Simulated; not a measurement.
## 1T-PbI2 under stanene, AA: gap against applied field, fitted and tested on a withheld row

System: 1T-PbI2 under stanene, AA, 2 I, 1 Pb and 2 Sn in the cell. Cell as run: a = 4.604, b = 4.604, c = 26.031 Å, angles 90.0, 90.0, 120.0°, 5 atoms. From the study “Stack of 1T-PbI2 under stanene, unshifted in a perpendicular field”.

Method: plane-wave DFT, PBE-D3(BJ), built-in PAW; response to a field along the normal, atoms held. The program's warnings: xc potential rough in thin density. Semilocal functionals give gaps that are too small, and excitons are not included. The field series itself is without spin-orbit coupling.

The smaller of the gaps on the path and on the k-mesh, counted as 0 under 0.03 eV.

Results; the value marked ? is withheld:

```
applied field (V/Å)  gap (eV)
               -0.2         ?
               -0.1    0.0761
                  0    0.0845
                0.1    0.0928
                0.2    0.1012
               0.35    0.1136
```

**Question.** Choose a law, fit it, and give the withheld gap (applied field = -0.2 V/Å).

**Law.** A field shifts band edges to first order where they sit on different layers and to second order through mixing, so the gap is fitted as a parabola in the field. In symbols, E_g = c0 + c1 F + c2 F², with gap in eV.

**Fit.** Least squares on 5 rows gives c0 = 0.084484, c1 = 0.083696 and c2 = -0.0013942.

```
applied field (V/Å)  computed      fit  computed − fit
               -0.1    0.0761  0.07610         0.00000
                  0    0.0845  0.08448         0.00002
                0.1    0.0928  0.09284        -0.00004
                0.2    0.1012  0.10117         0.00003
               0.35    0.1136  0.11361        -0.00001
```

The linear term is 0.0837 eV per V/Å and the quadratic one -0.00139 eV per (V/Å)².

**Prediction.** At applied field = -0.2 V/Å the law predicts 0.06769 eV. The computed value is 0.0677 eV, within one unit of its last digit of the prediction. The row lies beyond the fitted rows, so this is an extrapolation. The miss is of the size of the rounding of the printed values.

Wall times in the study that this comes from, which may hold more runs than are used here (PBE-D3(BJ), Sn2PbI2, 5 atoms, k-mesh 12×12×1, cutoff 420 eV), all on 4 threads of Arm Neoverse V1, shared host:

| run | runs | wall time |
| --- | --- | --- |
| SCF, bands and DOS | 2 | 39 to 43 s each |
| SCF and bands | 4 | 31 to 32 s each |

[Logs are printed without paths, hosts, clocks, repeated set-up lines and the standing remarks that a program may print on its own settings, such as how far it seeks lower states.]

[Hosts, paths, dates, database ids (printed as entryN), source tags and the programs' standing remarks are cut or masked in the printed files.]

[Maps of the electrostatic potential energy from the program leave out the sawtooth potential of an applied field or a dipole correction, so their vacuum need not be flat; planar profiles and work functions include it.]
